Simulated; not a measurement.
**Simulated STM of F-AlN-H chair, 3 layers, AA**

Aim: Tersoff-Hamann images and vacuum spectra of F-AlN-H chair, 3 layers, AA.

Calculated with an electronic-structure code; plane-wave DFT, LDA, built-in PAW, in the first sound run; inputs show where later runs differ.

This is a report of a sequence of runs, with most program output left out.

### Step 1. Set-up

The cell holds 12 atoms: 3 H, 3 N, 3 Al and 3 F. Cell: a = 3.168 Å, b = 3.168 Å, c = 61.620 Å, α = 90.0°, β = 90.0°, γ = 120.0°. Vacuum lies along c.

### Step 2. Relaxing the slab

The starting cell is a guess, so the in-plane lattice and the atoms are relaxed first, with the slab cut off from its images along the normal.

input.yaml reads:

```yaml
crystal:
  lattice:
    - [3.168, 0.0, 0.0]
    - [-1.584, 2.7435684792, 0.0]
    - [0.0, 0.0, 61.6200000012]
  atoms:
    - { symbol: H, position: [0.6666666667, 0.3333333333, 0.3756897111] }
    - { symbol: "N", position: [0.6666666667, 0.3333333333, 0.3922427783] }
    - { symbol: Al, position: [0.3333333333, 0.6666666667, 0.4026290166] }
    - { symbol: F, position: [0.3333333333, 0.6666666667, 0.4315157416] }
    - { symbol: H, position: [0.6666666667, 0.3333333333, 0.4720869847] }
    - { symbol: "N", position: [0.6666666667, 0.3333333333, 0.4886400519] }
    - { symbol: Al, position: [0.3333333333, 0.6666666667, 0.4990262902] }
    - { symbol: F, position: [0.3333333333, 0.6666666667, 0.5279130153] }
    - { symbol: H, position: [0.6666666667, 0.3333333333, 0.5684842584] }
    - { symbol: "N", position: [0.6666666667, 0.3333333333, 0.5850373256] }
    - { symbol: Al, position: [0.3333333333, 0.6666666667, 0.5954235638] }
    - { symbol: F, position: [0.3333333333, 0.6666666667, 0.6243102889] }
  periodic: [true, true, false]
kpoints:
  mp_grid: { grid: [10, 10, 1] }
hamiltonian:
  xc: lda
scf:
  occupations: { method: fermi_dirac, width: 0.05 }
  convergence: { dr2_threshold: 1.0e-09 }
relax:
  f_tol: 0.015
  max_steps: 90
  cell: {}
output:
  write_potential: true
  write_density: true
  volumetric_format: npy
```

Run with:

```bash
$ dft run input.yaml --threads 2 --pin off --max-ram 3072MiB --backend cpu --events-out ev --progress --plain --runs-dir out
```

Elapsed: 5.3 min, on 2 threads of Arm Neoverse V2, shared host; peak memory 0.69 GiB; 10 min of CPU time.

The steps of the relaxation:

```
step  energy less that of the first step (eV)  largest force component (eV/Å)  volume (Å³)
   1                                   0.0000                          2.9746       535.58
   2                                  -0.6100                          2.0122       526.63
   3                                  -0.8998                          0.9857       513.93
   4                                  -0.9967                          0.2677       514.12
   5                                  -1.0683                          0.1465       513.43
   6                                  -1.1366                          0.1314       513.28
   7                                  -1.1925                          0.0784       513.99
   8                                  -1.2204                          0.0467       515.20
   9                                  -1.2192                          0.2116       516.23
  10                                  -1.2203                          0.0140       516.18
  11                                  -1.2201                          0.0076       516.36
 12*                                  -1.2013                          0.0080       516.36
  13                                  -1.2032                          0.0052       515.06
 14*                                  -1.2016                          0.0052       515.06
  15                                  -1.2018                          0.0010       514.93
 16*                                  -1.2017                          0.0010       514.93
```

Relaxation steps marked * repeat the geometry before them on a plane-wave basis chosen anew for their cell, so energy and pressure can jump there.

The run keeps the 6 symmetry operations that it works with, so distortions that break them were not tested.

```
cell as run  before  after  change
      a (Å)   3.168  3.106  -1.9 %
      b (Å)   3.168  3.106  -1.9 %
```

The atoms that moved most (Å, along periodic axes as changes of fractional coordinates times the final cell, across vacuum about the mean position):

```
atom     dx     dy      dz  length
 F12  0.000  0.000  -1.313   1.313
  N2  0.000  0.000   1.263   1.263
  H1  0.000  0.000   1.244   1.244
 Al3  0.000  0.000   1.204   1.204
Al11  0.000  0.000  -1.162   1.162
  H9  0.000  0.000  -1.158   1.158
 N10  0.000  0.000  -1.144   1.144
  F4  0.000  0.000   1.079   1.079
```

Final coordinates:

```cif
data_structure
_symmetry_space_group_name_H-M 'P 1'
_symmetry_Int_Tables_number 1
_cell_length_a 3.1063
_cell_length_b 3.1063
_cell_length_c 61.6200
_cell_angle_alpha 90.000
_cell_angle_beta 90.000
_cell_angle_gamma 120.000
_cell_volume 514.93
loop_
_atom_site_label
_atom_site_type_symbol
_atom_site_fract_x
_atom_site_fract_y
_atom_site_fract_z
_atom_site_occupancy
H1 H 0.66667 0.33333 0.39588 1
N2 N 0.66667 0.33333 0.41274 1
Al3 Al 0.33333 0.66667 0.42217 1
F4 F 0.33333 0.66667 0.44902 1
H5 H 0.66667 0.33333 0.47293 1
N6 N 0.66667 0.33333 0.48970 1
Al7 Al 0.33333 0.66667 0.49899 1
F8 F 0.33333 0.66667 0.52585 1
H9 H 0.66667 0.33333 0.54969 1
N10 N 0.66667 0.33333 0.56647 1
Al11 Al 0.33333 0.66667 0.57656 1
F12 F 0.33333 0.66667 0.60301 1
```

Numbers from this step:

- energy at zero smearing: -5099.9712 eV

The lattice constant a goes from 3.168 to 3.106 Å.

### Step 3. Band densities for the images

This step: plane-wave DFT, LDA, built-in PAW; Tersoff-Hamann images.

In the Tersoff-Hamann model the current follows the density of the states between the Fermi level and the bias, at the tip's place. That density is a faint tail, so the mesh is dense, empty bands are added and converged tightly, and narrow windows give the spectrum.

The cell differs from the one that the last finished run ended in (c 61.620 → 29.763 Å).

input.yaml reads:

```yaml
crystal:
  lattice:
    - [3.1063305101, 0.0, 0.0]
    - [-1.553165255, 2.6901611343, 0.0]
    - [0.0, 0.0, 29.7634583268]
  atoms:
    - { symbol: H, position: [0.6666666667, 0.3333333333, 0.2855850925] }
    - { symbol: "N", position: [0.6666666667, 0.3333333333, 0.3204943348] }
    - { symbol: Al, position: [0.3333333333, 0.6666666667, 0.340008191] }
    - { symbol: F, position: [0.3333333333, 0.6666666667, 0.3956103112] }
    - { symbol: H, position: [0.6666666667, 0.3333333333, 0.4450991877] }
    - { symbol: "N", position: [0.6666666667, 0.3333333333, 0.4798338299] }
    - { symbol: Al, position: [0.3333333333, 0.6666666667, 0.499054152] }
    - { symbol: F, position: [0.3333333333, 0.6666666667, 0.5546617556] }
    - { symbol: H, position: [0.6666666667, 0.3333333333, 0.6040240425] }
    - { symbol: "N", position: [0.6666666667, 0.3333333333, 0.6387588041] }
    - { symbol: Al, position: [0.3333333333, 0.6666666667, 0.6596625553] }
    - { symbol: F, position: [0.3333333333, 0.6666666667, 0.7144149075] }
kpoints:
  mp_grid: { grid: [24, 24, 1] }
hamiltonian:
  xc: lda
scf:
  occupations: { method: fermi_dirac, width: 0.05 }
  convergence: { dr2_threshold: 1.0e-09 }
  n_extra_bands: 20
efield:
  axis: 3
  dipole_correction: true
  ramp_position: 0.97
  ramp_width: 0.06
output:
  band_densities:
    - { e_range: [-0.8, 0] }
    - { e_range: [-2.0, 0] }
    - { e_range: [-3.0, 0] }
    - { e_range: [0, 0.8] }
    - { e_range: [0, 2.0] }
    - { e_range: [0, 3.0] }
    - { e_range: [-3.0, -2.8] }
    - { e_range: [-2.8, -2.6] }
    - { e_range: [-2.6, -2.4] }
    - { e_range: [-2.4, -2.2] }
    - { e_range: [-2.2, -2.0] }
    - { e_range: [-2.0, -1.8] }
    - { e_range: [-1.8, -1.6] }
    - { e_range: [-1.6, -1.4] }
    - { e_range: [-1.4, -1.2] }
    - { e_range: [-1.2, -1.0] }
    - { e_range: [-1.0, -0.8] }
    - { e_range: [-0.8, -0.6] }
    - { e_range: [-0.6, -0.4] }
    - { e_range: [-0.4, -0.2] }
    - { e_range: [-0.2, 0.0] }
    - { e_range: [0.0, 0.2] }
    - { e_range: [0.2, 0.4] }
    - { e_range: [0.4, 0.6] }
    - { e_range: [0.6, 0.8] }
    - { e_range: [0.8, 1.0] }
    - { e_range: [1.0, 1.2] }
    - { e_range: [1.2, 1.4] }
    - { e_range: [1.4, 1.6] }
    - { e_range: [1.6, 1.8] }
    - { e_range: [1.8, 2.0] }
    - { e_range: [2.0, 2.2] }
    - { e_range: [2.2, 2.4] }
    - { e_range: [2.4, 2.6] }
    - { e_range: [2.6, 2.8] }
    - { e_range: [2.8, 3.0] }
  band_residual_tolerance: 0.0001
  dos: { projected: true, e_range: [-5, 4] }
  write_potential: true
  write_density: true
  volumetric_format: npy
basis:
  ecutwfc: "600 eV"
```

Run time: 1.8 min. Hardware: 2 threads; peak memory 1.4 GiB.

Numbers from this step:

```
energy at zero smearing        : -5100.0228 eV
work function, upper face      : 11.56 eV
work function, lower face      : 2.750 eV
dipole along the normal        : -0.4067 e·Å
decay constant at -0.8 V       : 1.938 Å⁻¹
decay constant at -2 V         : 1.985 Å⁻¹
decay constant at -3 V         : 1.988 Å⁻¹
decay constant at +0.8 V       : 1.903 Å⁻¹
step between the vacuum levels : 8.807 eV
```

Tip height over the top atom over a1 and a2. Constant current at the density 1.501e-09 e/Å^3, sample bias +0.8 V.

Values in Å, 12 rows by 16 columns, each cell a mean:
```
2.90 2.95 3.01 3.05 3.07 3.07 3.07 3.07 3.07 3.07 3.07 3.06 3.03 2.99 2.93 2.89
2.97 3.02 3.07 3.08 3.07 3.05 3.02 3.02 3.04 3.07 3.08 3.07 3.04 2.98 2.92 2.91
3.02 3.06 3.08 3.06 3.01 2.93 2.89 2.95 3.01 3.07 3.08 3.06 3.01 2.94 2.90 2.94
3.05 3.07 3.06 3.00 2.88 2.71 2.77 2.94 3.02 3.07 3.07 3.03 2.96 2.89 2.91 2.98
3.07 3.07 3.03 2.95 2.84 2.80 2.90 3.01 3.06 3.07 3.04 2.97 2.89 2.87 2.95 3.02
3.07 3.07 3.04 2.99 2.97 2.99 3.03 3.06 3.07 3.04 2.98 2.90 2.85 2.90 2.99 3.04
3.07 3.07 3.07 3.06 3.06 3.06 3.07 3.06 3.03 2.97 2.89 2.81 2.84 2.92 3.00 3.04
3.06 3.07 3.08 3.08 3.08 3.06 3.04 3.00 2.94 2.86 2.78 2.76 2.83 2.91 2.98 3.03
3.03 3.05 3.06 3.05 3.03 2.99 2.94 2.89 2.84 2.81 2.79 2.80 2.83 2.88 2.95 2.99
2.99 3.00 3.00 2.97 2.94 2.90 2.87 2.88 2.89 2.91 2.90 2.88 2.87 2.87 2.91 2.95
2.92 2.92 2.92 2.91 2.91 2.93 2.95 2.99 3.00 3.01 2.99 2.97 2.93 2.91 2.90 2.91
2.87 2.89 2.92 2.96 3.00 3.03 3.05 3.06 3.06 3.06 3.05 3.03 3.00 2.96 2.92 2.89
```
Columns: a1 from 0 to 0.96; rows upwards: a2 from 0 to 0.96.

Tip height over the top atom over a1 and a2. Constant current at the density 1.199e-09 e/Å^3, sample bias -0.8 V.

Ten even steps from '_' (4.438 Å) to '@' (4.523 Å):
```
@@@@@@%%%%%%####****++++++++++****####%%%%%%@@@@@@
@@@@%%%%%%##****++++========++++****##%%%%%%@@@@@@
@@%%%%%%##****++====------====++****##%%%%%%@@@@@@
%%%%%%##**++====--::::::::--====++**##%%%%%%@@@@@@
%%%%##**++==--::::......::::--==++**##%%%%@@@@@@@@
%%##****==--::....____....::--==****##%%%%@@@@@@%%
%%##**++==::..__________..::==++**##%%%%%%@@@@%%%%
##**++==--::..________..::--==++**##%%%%@@@@@@%%%%
##**++==::..__________..::==++**##%%%%@@@@@@@@%%%%
**++==--::..________..::--==++**##%%%%@@@@@@%%%%##
**++==--::....__....::--==++**##%%%%@@@@@@@@%%%%##
**++==--::::....::::--==++**##%%%%@@@@@@@@@@%%%%##
**++====--::::::--====++**##%%%%@@@@@@@@@@@@%%%%##
**++++====----====++++**##%%%%@@@@@@@@@@@@@@%%%%##
****++++======++++****##%%%%@@@@@@@@@@@@@@@@%%%%##
##******++++******####%%%%@@@@@@@@@@@@@@@@@@%%%%##
####**********####%%%%%%@@@@@@@@@@@@@@@@@@@@%%%%%%
%%############%%%%%%%%@@@@@@@@@@@@@@@@@@@@@@%%%%%%
%%%%%%%%%%%%%%%%%%@@@@@@@@@@@@@@@@@@@@@@@@@@@@%%%%
%%%%%%%%%%%%%%%%@@@@@@@@@@@@@@@@@@@@@@@@@@@@@@%%%%
%%%%%%%%%%@@@@@@@@@@@@@@@@@@@@@@@@@@@@@@@@@@@@@@@@
@@@@@@@@@@@@@@@@@@@@%%%%%%%%%%%%%%%%%%@@@@@@@@@@@@
@@@@@@@@@@@@@@%%%%%%%%%%%%%%%%%%%%%%%%%%%%@@@@@@@@
@@@@@@@@@@@@%%%%%%%%##############%%%%%%%%@@@@@@@@
@@@@@@@@%%%%%%%%####************####%%%%%%%%@@@@@@
```
Columns: a1 from 0 to 0.96; rows upwards: a2 from 0 to 0.96.

Tip height over the top atom over a1 and a2. Constant current at the density 6.975e-06 e/Å^3, sample bias -3 V.

Values in Å, 12 rows by 16 columns, each cell a mean:
```
2.91 2.93 2.95 2.98 3.01 3.03 3.05 3.05 3.05 3.04 3.02 3.00 2.97 2.94 2.92 2.91
2.93 2.96 3.00 3.03 3.06 3.07 3.09 3.09 3.08 3.06 3.04 3.01 2.97 2.94 2.92 2.92
2.97 3.00 3.04 3.07 3.09 3.10 3.11 3.10 3.09 3.07 3.04 3.00 2.97 2.94 2.93 2.94
3.00 3.03 3.07 3.09 3.11 3.12 3.12 3.10 3.09 3.05 3.02 2.98 2.95 2.94 2.94 2.96
3.02 3.05 3.08 3.10 3.11 3.11 3.11 3.09 3.06 3.03 2.99 2.96 2.94 2.93 2.95 2.98
3.03 3.06 3.08 3.10 3.10 3.09 3.08 3.06 3.03 2.99 2.96 2.93 2.92 2.93 2.96 2.99
3.03 3.05 3.06 3.07 3.07 3.06 3.04 3.01 2.98 2.95 2.92 2.91 2.91 2.93 2.96 2.99
3.01 3.02 3.03 3.03 3.03 3.01 2.99 2.97 2.94 2.92 2.90 2.90 2.91 2.93 2.96 2.98
2.98 2.99 2.99 2.99 2.98 2.97 2.95 2.93 2.92 2.91 2.90 2.91 2.92 2.93 2.95 2.96
2.95 2.95 2.95 2.95 2.94 2.94 2.93 2.93 2.93 2.93 2.93 2.93 2.93 2.93 2.94 2.94
2.92 2.92 2.92 2.93 2.93 2.94 2.95 2.96 2.97 2.97 2.96 2.96 2.95 2.94 2.93 2.92
2.90 2.91 2.92 2.94 2.96 2.98 3.00 3.01 3.01 3.01 3.00 2.98 2.96 2.94 2.92 2.91
```
Columns: a1 from 0 to 0.96; rows upwards: a2 from 0 to 0.96.

Tip height over the top atom over a1 and a2. Constant current at the density 1.749e-08 e/Å^3, sample bias -3 V.

Values in Å, 12 rows by 16 columns, each cell a mean:
```
4.470 4.475 4.484 4.494 4.504 4.512 4.518 4.521 4.521 4.516 4.510 4.500 4.490 4.481 4.473 4.470
4.479 4.487 4.499 4.511 4.522 4.531 4.535 4.536 4.533 4.525 4.515 4.502 4.490 4.481 4.474 4.474
4.489 4.501 4.515 4.527 4.538 4.545 4.548 4.545 4.538 4.527 4.515 4.500 4.489 4.480 4.477 4.480
4.500 4.513 4.528 4.539 4.548 4.552 4.551 4.545 4.536 4.522 4.509 4.495 4.485 4.480 4.481 4.487
4.508 4.521 4.534 4.544 4.550 4.550 4.547 4.537 4.526 4.512 4.499 4.487 4.480 4.479 4.484 4.494
4.512 4.523 4.534 4.540 4.543 4.540 4.534 4.523 4.512 4.498 4.487 4.479 4.476 4.479 4.487 4.498
4.510 4.519 4.526 4.529 4.529 4.524 4.517 4.506 4.495 4.484 4.477 4.473 4.473 4.479 4.488 4.498
4.503 4.509 4.513 4.513 4.511 4.505 4.498 4.489 4.482 4.475 4.471 4.470 4.473 4.478 4.487 4.494
4.493 4.495 4.497 4.496 4.493 4.489 4.484 4.479 4.475 4.472 4.471 4.472 4.474 4.479 4.484 4.488
4.482 4.482 4.482 4.482 4.481 4.480 4.479 4.478 4.478 4.478 4.477 4.478 4.478 4.479 4.480 4.481
4.473 4.472 4.474 4.476 4.479 4.482 4.485 4.488 4.489 4.489 4.488 4.485 4.483 4.479 4.476 4.474
4.468 4.470 4.474 4.480 4.487 4.494 4.500 4.503 4.505 4.503 4.499 4.494 4.487 4.480 4.474 4.470
```
Columns: a1 from 0 to 0.96; rows upwards: a2 from 0 to 0.96.

Density over a1 and a2. Constant height 4.5 Å over the top atom, sample bias -2 V.

Values in units of 1e-8 e/Å³, 12 rows by 16 columns, each cell a mean:
```
1.5 1.5 1.5 1.6 1.7 1.7 1.8 1.8 1.8 1.7 1.7 1.6 1.6 1.5 1.5 1.5
1.5 1.6 1.6 1.7 1.8 1.9 1.9 1.9 1.9 1.8 1.7 1.7 1.6 1.5 1.5 1.5
1.6 1.6 1.7 1.8 1.9 2.0 2.0 2.0 1.9 1.8 1.7 1.6 1.6 1.5 1.5 1.5
1.6 1.7 1.8 1.9 2.0 2.0 2.0 2.0 1.9 1.8 1.7 1.6 1.5 1.5 1.5 1.6
1.7 1.8 1.9 1.9 2.0 2.0 2.0 1.9 1.8 1.7 1.6 1.6 1.5 1.5 1.5 1.6
1.7 1.8 1.9 1.9 1.9 1.9 1.9 1.8 1.7 1.6 1.6 1.5 1.5 1.5 1.6 1.6
1.7 1.8 1.8 1.8 1.8 1.8 1.7 1.7 1.6 1.5 1.5 1.5 1.5 1.5 1.6 1.6
1.7 1.7 1.7 1.7 1.7 1.7 1.6 1.6 1.5 1.5 1.5 1.5 1.5 1.5 1.6 1.6
1.6 1.6 1.6 1.6 1.6 1.6 1.5 1.5 1.5 1.5 1.5 1.5 1.5 1.5 1.5 1.6
1.5 1.5 1.5 1.5 1.5 1.5 1.5 1.5 1.5 1.5 1.5 1.5 1.5 1.5 1.5 1.5
1.5 1.5 1.5 1.5 1.5 1.5 1.5 1.6 1.6 1.6 1.6 1.6 1.5 1.5 1.5 1.5
1.5 1.5 1.5 1.5 1.6 1.6 1.6 1.7 1.7 1.7 1.6 1.6 1.6 1.5 1.5 1.5
```
Columns: a1 from 0 to 0.96; rows upwards: a2 from 0 to 0.96.

Local density of states 4 A over the top atom against energy, zero at the Fermi level; values in e/(Å³ eV):

```
energy (eV)  mean over the cell  over F (atom 12)  over Al (atom 11)  over N (atom 10)
      -2.90              3.1e-9            4.3e-9             4.3e-9            2.5e-9
      -2.70              3.2e-9            4.6e-9             4.6e-9            2.6e-9
      -2.30              1.0e-8            1.5e-8             1.5e-8            8.0e-9
      -2.10              2.1e-8            2.8e-8             2.8e-8            1.6e-8
      -1.70              2.5e-7            3.5e-7             3.5e-7            2.0e-7
      -1.50              1.5e-7            2.5e-7             2.5e-7            1.1e-7
      -1.10              3.2e-8            2.1e-8             2.1e-8            3.3e-8
      -0.90              2.0e-8            1.1e-8             1.1e-8            2.5e-8
      -0.50              1.2e-8            9.1e-9             9.1e-9            1.3e-8
      -0.30              7.7e-9            6.3e-9             6.3e-9            7.0e-9
      -0.10              3.2e-9            2.8e-9             2.8e-9            2.9e-9
       0.30             1.3e-14           1.4e-14            1.4e-14           9.1e-15
       0.50             8.0e-15           8.3e-15            8.3e-15           8.9e-15
       0.90             2.0e-14           1.9e-14            1.9e-14           1.8e-14
       1.10             6.6e-15           3.9e-15            3.9e-15           7.7e-15
       1.50             1.5e-14           1.7e-14            1.7e-14           1.4e-14
       1.70             4.1e-13           5.2e-13            5.2e-13           3.5e-13
       2.10             7.5e-13           5.9e-13            5.9e-13           8.5e-13
       2.30             2.5e-12           2.3e-12            2.3e-12           2.7e-12
       2.70             3.5e-10           3.7e-10            3.7e-10           3.4e-10
       2.90             4.5e-10           4.7e-10            4.7e-10           4.5e-10
```

States from -0.8 to 0 eV. Planar mean of the window's density against height over the top atom:

```
height over the top atom (Å)  planar mean of the window's density (e/Å³)
                        1.50                                      3.3e-4
                        1.75                                      1.0e-4
                        2.00                                      3.2e-5
                        2.25                                      1.1e-5
                        2.50                                      3.5e-6
                        2.75                                      1.2e-6
                        3.00                                      4.3e-7
                        3.25                                      1.6e-7
                        3.50                                      5.7e-8
                        3.75                                      2.1e-8
                        4.00                                      8.1e-9
                        4.25                                      3.1e-9
                        4.50                                      1.2e-9
                        4.75                                     4.7e-10
                        5.00                                     1.8e-10
                        5.25                                     7.2e-11
                        5.50                                     2.9e-11
                        5.75                                     1.3e-11
                        6.00                                     9.9e-12
                        6.25                                     1.5e-11
                        6.50                                     3.2e-11
                        6.75                                     7.7e-11
```

Projected DOS per atom over height of the atomic layer and energy from the Fermi level. Layers: H N Al F H N Al F H N Al F from below.

Values in states/eV, 22 rows by 12 columns, each cell a mean:
```
0.15 0.16 0.29 0.02 0.00 0.01 0.01 0.00 0.00 0.00 0.00 0.00
0.19 0.21 0.55 0.06 0.00 0.01 0.01 0.00 0.00 0.00 0.00 0.00
0.16 0.29 1.22 0.18 0.01 0.03 0.02 0.00 0.00 0.00 0.00 0.00
0.08 0.20 0.76 0.11 0.01 0.02 0.01 0.00 0.00 0.00 0.00 0.00
0.05 0.15 0.44 0.04 0.00 0.01 0.00 0.00 0.00 0.00 0.00 0.00
0.10 0.20 0.57 0.04 0.00 0.00 0.00 0.00 0.00 0.00 0.00 0.00
0.09 0.11 0.12 0.00 0.00 0.00 0.00 0.00 0.00 0.00 0.00 0.00
0.09 0.10 0.09 0.00 0.00 0.00 0.00 0.00 0.00 0.00 0.00 0.00
0.08 0.10 0.07 0.00 0.00 0.00 0.00 0.00 0.00 0.00 0.00 0.00
0.08 0.09 0.07 0.00 0.00 0.00 0.00 0.00 0.00 0.49 0.01 0.40
0.06 0.07 0.05 0.00 0.00 0.00 0.00 0.00 0.00 1.05 0.05 3.00
0.00 0.00 0.00 0.00 0.00 0.00 0.00 0.01 0.02 0.99 0.14 2.48
0.00 0.00 0.00 0.00 0.00 0.00 0.00 0.02 0.04 1.49 0.28 3.05
0.00 0.00 0.00 0.00 0.00 0.00 0.00 0.02 0.02 0.90 0.24 3.08
0.00 0.00 0.00 0.00 0.00 0.00 0.00 0.02 0.02 0.57 0.17 0.96
0.00 0.00 0.00 0.00 0.00 0.24 0.01 0.03 0.01 0.52 0.15 0.22
0.00 0.00 0.00 0.00 0.00 1.15 0.07 0.19 0.01 0.52 0.15 0.11
0.00 0.00 0.00 0.00 0.00 1.40 0.12 0.66 0.02 0.62 0.16 0.08
0.00 0.00 0.00 0.01 0.01 0.84 0.12 3.00 0.11 1.26 0.33 0.20
0.00 0.00 0.00 0.01 0.03 0.93 0.23 3.07 0.06 0.91 0.37 0.16
0.00 0.00 0.00 0.03 0.05 0.84 0.21 1.83 0.20 0.94 0.26 0.16
0.00 0.02 0.00 0.05 0.05 0.87 0.15 1.25 0.20 0.74 0.19 0.09
```
Columns: height of the atomic layer (Å) from 8.5 to 21.3 (not evenly spaced); rows upwards: energy from the Fermi level (eV) from -4.97 to 3.92.

Band density in the ca plane at fractional y = 0.333, with atoms of H and N within 0.2 Å of it.

Ten steps, logarithmic in the rise over the least value, from '0' (0.00 × 1e-2 Å⁻³) to '9' (4.53 × 1e-2 Å⁻³), each cell a mean:
```
00000000112334555531342222110000000000000013
00000000112334556535883122110000011000000014
00000000112344556536990122110000022100000024
00000000112334556534773122110000011000000014
00000000112334555541331222100000000000000013
00000000112334555543112332100000000000000002
00000000112334555543222332000000000000000001
00000000112334555543112232100000000000000002
```
Columns run along c (16.0 Å, from fractional 0.06 to 0.60 of the cell), rows up along a (3.1 Å). Atoms in or near the plane, at fractional coordinates: H at (0.29, 0.67), N at (0.32, 0.67), H at (0.45, 0.67), N at (0.48, 0.67).

(Continued in part 2 of 2.)

[Logs are printed without paths, hosts, clocks, repeated set-up lines and the standing remarks that a program may print on its own settings, such as how far it seeks lower states.]

[Hosts, paths, dates, database ids (printed as entryN), source tags and the programs' standing remarks are cut or masked in the printed files.]
